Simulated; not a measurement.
Computed results, one entry a study. Some values are withheld and marked by numbers in brackets.

**2H-CrOSe bilayer (AA) in a perpendicular field**

The cell holds 6 atoms: 2 Se, 2 Cr and 2 O. Its edges and angles: a = 2.901 Å, b = 2.901 Å, c = 26.553 Å, α = 90.0°, β = 90.0°, γ = 120.0°. Regions: layer 1: 2H-CrOSe, 3 atoms (1 Se, 1 Cr and 1 O); layer 2: 2H-CrOSe, 3 atoms (1 Se, 1 Cr and 1 O). Vacuum lies along c.

```yaml
method: plane-wave DFT, PBE-D3(BJ), built-in PAW (set soft_1); PAW set soft_1 (and 5 further levels or steps)
program: unnamed code
settings_of_one_run: cutoff 420 eV, 18×18×1 k-mesh, smearing width 0.05 eV, 2 layers, stack 2H-CrOSe bilayer (AA), PAW set soft 1
cost: 13 runs, 23 min in all on 4 threads of AMD EPYC 7571, shared host (the runs of this entry)
notes: The program’s warnings: xc potential rough in thin density. There is no gap over 0.03 eV, with or without the field. The main runs have no spin polarisation; a magnetic state could lie lower and would change these results. The field series itself is without spin-orbit coupling.
gap_without_field: none
work_function_upper_face: 6.58 eV
step_between_the_vacuum_levels: [1]
equivalent_conductor_thickness_atoms_held: 10.3 Å
equivalent_conductor_thickness_atoms_relaxed: 10.4 Å
largest_split_over_2k_that_stays_linear_in_k_at_0p1_v_a: 0.0380 eV Å
```

Fill in the bracketed values.

[1] step between the vacuum levels (2H-CrOSe bilayer, AA): 2.81 eV. The two faces differ: the vacuum level above lies 2.81 eV higher than the one below.

[Logs are printed without paths, hosts, clocks, repeated set-up lines and the standing remarks that a program may print on its own settings, such as how far it seeks lower states.]

[Hosts, paths, dates, database ids (printed as entryN), source tags and the programs' standing remarks are cut or masked in the printed files.]

[Maps of the electrostatic potential energy from the program leave out the sawtooth potential of an applied field or a dipole correction, so their vacuum need not be flat; planar profiles and work functions include it.]
